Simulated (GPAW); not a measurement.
# ScI3 monolayer: work function by functional and basis

Wanted: work functions and dipole of ScI3 monolayer, with the cost of each level. Where a layer proves gapped, the work function hangs on where the smearing puts the Fermi level, and the band edges take its place.

Program: GPAW 26.7.0. Level of theory: GPAW, PAW setups; layer in a repeated cell with vacuum, relaxation of atoms and in-plane cell, in the first sound run; inputs show where later runs differ. Results are calculated unless marked as measured.

This is a report of a sequence of runs, with most program output left out.

## 1. Starting point

The cell holds 8 atoms: 6 I and 2 Sc. Its edges and angles: a = 7.628 Å, b = 7.628 Å, c = 19.478 Å, α = 90.0°, β = 90.0°, γ = 120.0°. Vacuum lies along c.

## 2. Relaxation

The atoms are relaxed first, since the surface dipole, and with it the work function, follows the positions of the outer layers.

File run.py:

```python
import json
import numpy as np
from ase import Atoms
from ase.filters import FrechetCellFilter
from ase.optimize import BFGS
from gpaw import GPAW, PW

slab = Atoms(
    ['I', 'I', 'I', 'Sc', 'Sc', 'I', 'I', 'I'],
    positions=[
        [4.88160, 0.00000, 8.00000],
        [-2.44080, 4.22759, 8.00000],
        [1.37295, 2.37802, 8.00000],
        [-0.00000, 4.40374, 9.73907],
        [3.81375, 2.20187, 9.73907],
        [2.74590, 0.00000, 11.47814],
        [-1.37295, 2.37802, 11.47814],
        [2.44080, 4.22759, 11.47814]],
    cell=[[7.6275, 0.0, 0.0], [-3.81375, 6.60561, 0.0], [0.0, 0.0, 19.4781]],
    pbc=[True, True, True])

slab.calc = GPAW(mode=PW(600), xc='PBE', kpts={'size': (6, 6, 1), 'gamma': True},
                 occupations={'name': 'fermi-dirac', 'width': 0.05}, nbands='160%',
                 convergence={'density': 1e-05}, maxiter=200,
                 symmetry={'tolerance': 1e-3}, txt='slab.txt')
result = {}
# The in-plane cell is free; stress needs a cell that repeats along all three vectors
path = []
opt = BFGS(FrechetCellFilter(slab, mask=[1, 1, 0, 0, 0, 1]), maxstep=0.2)
opt.attach(lambda: path.append((slab.get_potential_energy(), slab.positions.tolist(), slab.get_forces().tolist())))
result['relaxed'] = bool(opt.run(fmax=0.02, steps=45))
result['path'] = path
result['cell'] = slab.cell.tolist()
print('in-plane lattice', slab.cell.cellpar().round(4)[[0, 1, 5]])
energy = slab.get_potential_energy()
fermi = slab.calc.get_fermi_level()
v = slab.calc.get_electrostatic_potential().mean((0, 1)) - fermi
n = slab.calc.get_pseudo_density().mean((0, 1))
L = slab.cell[2, 2]
z = np.arange(len(v)) * L / len(v)
low, high = slab.positions[:, 2].min(), slab.positions[:, 2].max()
below, above = np.interp([low - 5.8, high + 5.8], z, v)
slopes = [np.interp(x, z, np.gradient(v, z)) for x in (low - 5.8, high + 5.8)]
eps = np.array([[slab.calc.get_eigenvalues(k, s) for k in range(len(slab.calc.get_ibz_k_points()))]
                for s in range(slab.calc.get_number_of_spins())]) - fermi
top, bottom = eps[eps < 0].max(), eps[eps > 0].min()
dipole = slab.get_dipole_moment()[2]
print(f'energy {energy:.4f} eV, Fermi level {fermi:.4f} eV, dipole {dipole:.5f} e A')
print(f'potential 5.8 A off the faces, from the Fermi level: lower {below:.4f} eV, upper {above:.4f} eV')
print(f'slope of the potential there: lower {slopes[0]:.5f}, upper {slopes[1]:.5f} eV/A')
print(f'nearest levels on the mesh: {top:.4f} and {bottom:.4f} eV')
print('magnetic moment', round(slab.get_magnetic_moment(), 3))
result.update(energy=energy, fermi=fermi, dipole=dipole, below=below, above=above, slopes=slopes, edges=[top, bottom],
              z=z.tolist(), v=v.tolist(), n=n.tolist(), positions=slab.positions.tolist(),
              forces=slab.get_forces(apply_constraint=False).tolist(), moments=slab.get_magnetic_moments().tolist())
json.dump(result, open('result.json', 'w'))
```

Command:

```bash
$ OMP_NUM_THREADS=1 OPENBLAS_NUM_THREADS=1 python run.py
```

Elapsed: 67 min, on 1 thread of Arm Neoverse V1, shared host; peak memory 1.2 GiB.

This step gave:

```
dipole along the normal                    : 0.001903 e·Å
levels nearest the Fermi level on the mesh : -1.049, 1.208 eV from the Fermi level
```

Table of electrostatic potential energy of an electron (without an applied field's), less the Fermi level, planar mean by z:

```tsv
z (Å)	electrostatic potential energy of an electron (without an applied field's), less the Fermi level, planar mean (eV)
0.0	5.29
0.5	5.29
1.0	5.29
1.5	5.29
2.0	5.29
2.5	5.29
3.0	5.29
3.5	5.29
4.0	5.29
4.5	5.29
5.0	5.28
5.5	5.26
6.0	5.18
6.5	4.79
7.0	3.08
7.5	-3.30
8.0	-13.2
8.5	-6.87
9.0	-1.05
9.5	-2.97
10.0	-2.85
10.5	-1.09
11.0	-7.32
11.5	-13.0
12.0	-2.84
12.5	3.22
13.0	4.82
13.5	5.18
14.0	5.26
14.5	5.28
15.0	5.29
15.5	5.29
16.0	5.29
16.5	5.29
17.0	5.29
17.5	5.29
18.0	5.29
18.5	5.29
19.0	5.29
```

The pseudo valence density, planar mean oscillates, so the rows of the table below give means over windows of 1 Å about each position, cut where the curve ends. Its maxima inside the range that stand out by 2 % of the span (Å: e/Å³): 7.7: 0.242, 8.5: 0.272, 9.7: 0.505, 11.0: 0.272, 11.8: 0.242. Its minima: 8.0: 0.126, 9.0: 0.208, 10.4: 0.208, 11.5: 0.126.

The pseudo valence density, planar mean by z; means over each step:

```tsv
z (Å)	pseudo valence density, planar mean (e/Å³)
4	2.0e-5
5	4.1e-4
6	0.00826
7	0.113
8	0.194
9	0.261
10	0.358
11	0.215
12	0.185
13	0.0323
14	0.00173
15	8.6e-5
16	4.2e-6
```

The relaxation lowered the energy of the cell by 0.289 eV (energies extrapolated to zero smearing; the optimiser's log prints free energies). The largest force left on a free atom is 0.0025 eV/Å.

## 3. Plane waves, PBE

The work function is the vacuum plateau of the electrostatic potential less the Fermi level; a dipole layer lets the two faces have plateaus of their own.

This step: GPAW, PAW setups; slab in vacuum (GPAW 26.7.0).

The cell differs from the one that the last finished run ended in (c 19.478 → 19.363 Å).

File run.py:

```python
import json
import numpy as np
from ase import Atoms
from gpaw import GPAW, PW

slab = Atoms(
    ['I', 'I', 'I', 'Sc', 'Sc', 'I', 'I', 'I'],
    positions=[
        [4.71916, -0.00000, 8.00000],
        [-2.35958, 4.08691, 8.00000],
        [1.31474, 2.27719, 8.00000],
        [-0.00000, 4.24274, 9.68137],
        [3.67432, 2.12137, 9.68137],
        [2.62948, 0.00000, 11.36274],
        [-1.31474, 2.27719, 11.36274],
        [2.35958, 4.08691, 11.36274]],
    cell=[[7.34864, -0.0, 0.0], [-3.67432, 6.36411, 0.0], [0.0, 0.0, 19.3627]],
    pbc=[True, True, False])

slab.calc = GPAW(mode=PW(400), xc='PBE', kpts={'size': (6, 6, 1), 'gamma': True},
                 occupations={'name': 'fermi-dirac', 'width': 0.05}, nbands='160%',
                 convergence={'density': 1e-05}, maxiter=200,
                 poissonsolver={'dipolelayer': 'xy'},
                 symmetry={'tolerance': 1e-3}, txt='slab.txt')
result = {}
energy = slab.get_potential_energy()
fermi = slab.calc.get_fermi_level()
v = slab.calc.get_electrostatic_potential().mean((0, 1)) - fermi
n = slab.calc.get_pseudo_density().mean((0, 1))
L = slab.cell[2, 2]
z = np.arange(len(v)) * L / len(v)
low, high = slab.positions[:, 2].min(), slab.positions[:, 2].max()
below, above = np.interp([low - 5.8, high + 5.8], z, v)
slopes = [np.interp(x, z, np.gradient(v, z)) for x in (low - 5.8, high + 5.8)]
eps = np.array([[slab.calc.get_eigenvalues(k, s) for k in range(len(slab.calc.get_ibz_k_points()))]
                for s in range(slab.calc.get_number_of_spins())]) - fermi
top, bottom = eps[eps < 0].max(), eps[eps > 0].min()
dipole = slab.get_dipole_moment()[2]
print(f'energy {energy:.4f} eV, Fermi level {fermi:.4f} eV, dipole {dipole:.5f} e A')
print(f'potential 5.8 A off the faces, from the Fermi level: lower {below:.4f} eV, upper {above:.4f} eV')
print(f'slope of the potential there: lower {slopes[0]:.5f}, upper {slopes[1]:.5f} eV/A')
print(f'nearest levels on the mesh: {top:.4f} and {bottom:.4f} eV')
print('magnetic moment', round(slab.get_magnetic_moment(), 3))
result.update(energy=energy, fermi=fermi, dipole=dipole, below=below, above=above, slopes=slopes, edges=[top, bottom],
              z=z.tolist(), v=v.tolist(), n=n.tolist(), positions=slab.positions.tolist(),
              forces=slab.get_forces(apply_constraint=False).tolist(), moments=slab.get_magnetic_moments().tolist())
json.dump(result, open('result.json', 'w'))
```

The job ended after 2.6 min (1 thread; peak memory 0.44 GiB).

This step gave:

```
dipole along the normal                    : 0.001900 e·Å
levels nearest the Fermi level on the mesh : -1.086, 1.173 eV from the Fermi level
upper work function                        : 5.249 eV
lower work function                        : 5.254 eV
upper ionisation energy                    : 6.335 eV
```

Electrostatic potential energy of an electron (without an applied field's), less the Fermi level, planar mean against z:

```tsv
z (Å)	electrostatic potential energy of an electron (without an applied field's), less the Fermi level, planar mean (eV)
0	5.25
1	5.25
2	5.25
3	5.25
4	5.25
5	5.25
6	5.12
7	2.66
8	-13.3
9	-1.03
10	-2.52
11	-8.56
12	-1.83
13	4.85
14	5.23
15	5.25
16	5.25
17	5.25
18	5.25
19	5.25
```

The pseudo valence density, planar mean oscillates, so the rows of the table below give means over windows of 1.08 Å about each position, cut where the curve ends. Its maxima inside the range that stand out by 2 % of the span (Å: e/Å³): 7.5: 0.248, 8.6: 0.268, 9.7: 0.505, 10.8: 0.268, 11.8: 0.248. Its minima: 8.0: 0.124, 9.0: 0.209, 10.3: 0.209, 11.4: 0.124.

Table of pseudo valence density, planar mean by z; means over each step:

z (Å), pseudo valence density, planar mean (e/Å³) and a bar:
```
     3.78      0.000 
     4.86      0.000 
     5.94      0.009 #
     7.02      0.129 #############
     8.10      0.202 ####################
     9.18      0.310 ##############################
    10.26      0.295 #############################
    11.34      0.200 ###################
    12.42      0.115 ###########
    13.50      0.007 #
    14.58      0.000 
    15.66      0.000
```

The layer is gapped, so the Fermi level lies somewhere inside the gap, set by smearing and numerics, and these work functions are no property of the material; the band edges below the vacuum level are. The potential is flat to 3.7e-5 eV/Å where it is read, so the vacuum is wide enough.

## 4. Self-consistent run: xc = "revPBE"

The same geometry under revPBE, to see how far the functional moves the levels against the vacuum.

Changes to run.py since step 3:

```diff
@@ -19,3 +19,3 @@
 
-slab.calc = GPAW(mode=PW(400), xc='PBE', kpts={'size': (6, 6, 1), 'gamma': True},
+slab.calc = GPAW(mode=PW(400), xc='revPBE', kpts={'size': (6, 6, 1), 'gamma': True},
                  occupations={'name': 'fermi-dirac', 'width': 0.05}, nbands='160%',
```

The job ended after 2.7 min (1 thread; peak memory 0.44 GiB).

Numbers from this step:

- dipole along the normal: 0.001896 e·Å
- levels nearest the Fermi level on the mesh: -1.128, 1.175 eV from the Fermi level
- upper work function: 5.140 eV
- lower work function: 5.145 eV
- upper ionisation energy: 6.267 eV

Table of electrostatic potential energy of an electron (without an applied field's), less the Fermi level, planar mean by z:

z (Å), electrostatic potential energy of an electron (without an applied field's), less the Fermi level, planar mean (eV) and a bar from the least value:
```
      0.0        5.1 ##############################
      0.5        5.1 ##############################
      1.0        5.1 ##############################
      1.5        5.1 ##############################
      2.0        5.1 ##############################
      2.5        5.1 ##############################
      3.0        5.1 ##############################
      3.5        5.1 ##############################
      4.0        5.1 ##############################
      4.5        5.1 ##############################
      5.0        5.1 ##############################
      5.5        5.1 ##############################
      6.0        5.0 ##############################
      6.5        4.6 #############################
      7.0        2.6 ##########################
      7.5       -4.7 ##############
      8.0      -13.4 
      8.5       -5.8 ############
      9.0       -1.1 ####################
      9.5       -3.4 ################
     10.0       -2.6 #################
     10.5       -1.5 ###################
     11.0       -8.7 ########
     11.5      -12.5 ##
     12.0       -1.9 ###################
     12.5        3.4 ###########################
     13.0        4.7 #############################
     13.5        5.1 ##############################
     14.0        5.1 ##############################
     14.5        5.1 ##############################
     15.0        5.1 ##############################
     15.5        5.1 ##############################
     16.0        5.1 ##############################
     16.5        5.1 ##############################
     17.0        5.1 ##############################
     17.5        5.1 ##############################
     18.0        5.1 ##############################
     18.5        5.1 ##############################
     19.0        5.1 ##############################
```

Table of pseudo valence density, planar mean by z:

z (Å), pseudo valence density, planar mean (e/Å³) and a bar from the least value:
```
     0.00      0.000 
     0.65      0.000 
     1.29      0.000 
     1.94      0.000 
     2.58      0.000 
     3.23      0.000 
     3.87      0.000 
     4.52      0.000 
     5.38      0.001 
     6.02      0.007 #
     6.67      0.047 ###
     7.31      0.213 ###############
     7.96      0.124 #########
     8.61      0.268 ###################
     9.25      0.272 ####################
     9.90      0.417 ##############################
    10.54      0.226 ################
    11.19      0.171 ############
    11.83      0.248 ##################
    12.48      0.084 ######
    13.12      0.013 #
    13.77      0.002 
    14.63      0.000 
    15.28      0.000 
    15.92      0.000 
    16.57      0.000 
    17.21      0.000 
    17.86      0.000 
    18.50      0.000 
    19.15      0.000
```

Force by atom:

```tsv
atom	x (eV/Å)	y (eV/Å)	z (eV/Å)	size
I1	0.044	0.000	-0.124	0.131
I2	-0.022	0.038	-0.124	0.131
I3	-0.022	-0.038	-0.124	0.131
Sc4	0.000	0.000	0.000	0.000
Sc5	0.000	0.000	0.000	0.000
I6	-0.044	0.000	0.124	0.131
I7	0.022	-0.038	0.124	0.131
I8	0.022	0.038	0.124	0.131
```

The highest filled level lies 1.13 eV under the Fermi level, so the ionisation energy from the upper face is 5.140 + 1.13 = 6.267 eV, against 6.335 eV in the base run.

## 5. Self-consistent run: xc = "LDA"

The same geometry under LDA, to see how far the functional moves the levels against the vacuum.

Changes to run.py since step 4:

```diff
@@ -19,3 +19,3 @@
 
-slab.calc = GPAW(mode=PW(400), xc='revPBE', kpts={'size': (6, 6, 1), 'gamma': True},
+slab.calc = GPAW(mode=PW(400), xc='LDA', kpts={'size': (6, 6, 1), 'gamma': True},
                  occupations={'name': 'fermi-dirac', 'width': 0.05}, nbands='160%',
```

Wall time 2.5 min (1 thread); peak memory 0.44 GiB.

Numbers from this step:

```
dipole along the normal                    : 0.001915 e·Å
levels nearest the Fermi level on the mesh : -1.025, 1.128 eV from the Fermi level
upper work function                        : 5.512 eV
lower work function                        : 5.517 eV
upper ionisation energy                    : 6.536 eV
```

The electrostatic potential energy of an electron (without an applied field's), less the Fermi level, planar mean by z:

z (Å), electrostatic potential energy of an electron (without an applied field's), less the Fermi level, planar mean (eV) and a bar from the least value:
```
        0        5.5 ##############################
        1        5.5 ##############################
        2        5.5 ##############################
        3        5.5 ##############################
        4        5.5 ##############################
        5        5.5 ##############################
        6        5.4 ##############################
        7        2.9 ##########################
        8      -13.0 
        9       -0.7 ####################
       10       -2.2 ##################
       11       -8.2 ########
       12       -1.5 ###################
       13        5.1 #############################
       14        5.5 ##############################
       15        5.5 ##############################
       16        5.5 ##############################
       17        5.5 ##############################
       18        5.5 ##############################
       19        5.5 ##############################
```

The highest filled level lies 1.02 eV under the Fermi level, so the ionisation energy from the upper face is 5.512 + 1.02 = 6.536 eV, against 6.335 eV in the base run.

## 6. Self-consistent run: xc = "RPBE"

The same geometry under RPBE, to see how far the functional moves the levels against the vacuum.

Changes to run.py since step 5:

```diff
@@ -19,3 +19,3 @@
 
-slab.calc = GPAW(mode=PW(400), xc='LDA', kpts={'size': (6, 6, 1), 'gamma': True},
+slab.calc = GPAW(mode=PW(400), xc='RPBE', kpts={'size': (6, 6, 1), 'gamma': True},
                  occupations={'name': 'fermi-dirac', 'width': 0.05}, nbands='160%',
```

Wall time 2.7 min (1 thread); peak memory 0.44 GiB.

Numbers from this step:

- dipole along the normal: 0.001895 e·Å
- levels nearest the Fermi level on the mesh: -1.135, 1.180 eV from the Fermi level
- upper work function: 5.140 eV
- lower work function: 5.146 eV
- upper ionisation energy: 6.275 eV

Table of electrostatic potential energy of an electron (without an applied field's), less the Fermi level, planar mean by z:

z (Å), electrostatic potential energy of an electron (without an applied field's), less the Fermi level, planar mean (eV) and a bar from the least value:
```
        0        5.1 ##############################
        1        5.1 ##############################
        2        5.1 ##############################
        3        5.1 ##############################
        4        5.1 ##############################
        5        5.1 ##############################
        6        5.0 ##############################
        7        2.5 ##########################
        8      -13.4 
        9       -1.2 ####################
       10       -2.7 #################
       11       -8.7 ########
       12       -1.9 ###################
       13        4.7 #############################
       14        5.1 ##############################
       15        5.1 ##############################
       16        5.1 ##############################
       17        5.1 ##############################
       18        5.1 ##############################
       19        5.1 ##############################
```

The highest filled level lies 1.13 eV under the Fermi level, so the ionisation energy from the upper face is 5.140 + 1.13 = 6.275 eV, against 6.335 eV in the base run.

## 7. Self-consistent run: xc = "vdW-DF2"

The same geometry under vdW-DF2, to see how far the functional moves the levels against the vacuum (the van der Waals functionals take revPBE setups).

Changes to run.py since step 6:

```diff
@@ -19,3 +19,3 @@
 
-slab.calc = GPAW(mode=PW(400), xc='RPBE', kpts={'size': (6, 6, 1), 'gamma': True},
+slab.calc = GPAW(mode=PW(400), xc='vdW-DF2', kpts={'size': (6, 6, 1), 'gamma': True},
                  occupations={'name': 'fermi-dirac', 'width': 0.05}, nbands='160%',
```

Elapsed: 4 min, on 1 thread; peak memory 0.98 GiB.

Numbers from this step:

| Property | Result |
| --- | --- |
| dipole along the normal | 0.001897 e·Å |
| levels nearest the Fermi level on the mesh | -1.033, 1.126 eV from the Fermi level |
| upper work function | 5.583 eV |
| lower work function | 5.589 eV |
| upper ionisation energy | 6.617 eV |

The electrostatic potential energy of an electron (without an applied field's), less the Fermi level, planar mean by z:

```tsv
z (Å)	electrostatic potential energy of an electron (without an applied field's), less the Fermi level, planar mean (eV)
0.0	5.59
0.5	5.59
1.0	5.59
1.5	5.59
2.0	5.59
2.5	5.59
3.0	5.59
3.5	5.59
4.0	5.59
4.5	5.59
5.0	5.58
5.5	5.55
6.0	5.43
6.5	4.91
7.0	2.83
7.5	-4.50
8.0	-13.3
8.5	-5.74
9.0	-1.04
9.5	-3.33
10.0	-2.52
10.5	-1.38
11.0	-8.55
11.5	-12.3
12.0	-1.72
12.5	3.69
13.0	5.13
13.5	5.47
14.0	5.56
14.5	5.58
15.0	5.58
15.5	5.58
16.0	5.58
16.5	5.58
17.0	5.58
17.5	5.58
18.0	5.58
18.5	5.58
19.0	5.58
```

The highest filled level lies 1.03 eV under the Fermi level, so the ionisation energy from the upper face is 5.583 + 1.03 = 6.617 eV, against 6.335 eV in the base run.

[end of part 1 of 2]

[Logs are printed without paths, hosts, clocks, repeated set-up lines and the standing remarks that a program may print on its own settings, such as how far it seeks lower states.]

[Hosts, paths, dates, database ids (printed as entryN), source tags and the programs' standing remarks are cut or masked in the printed files.]
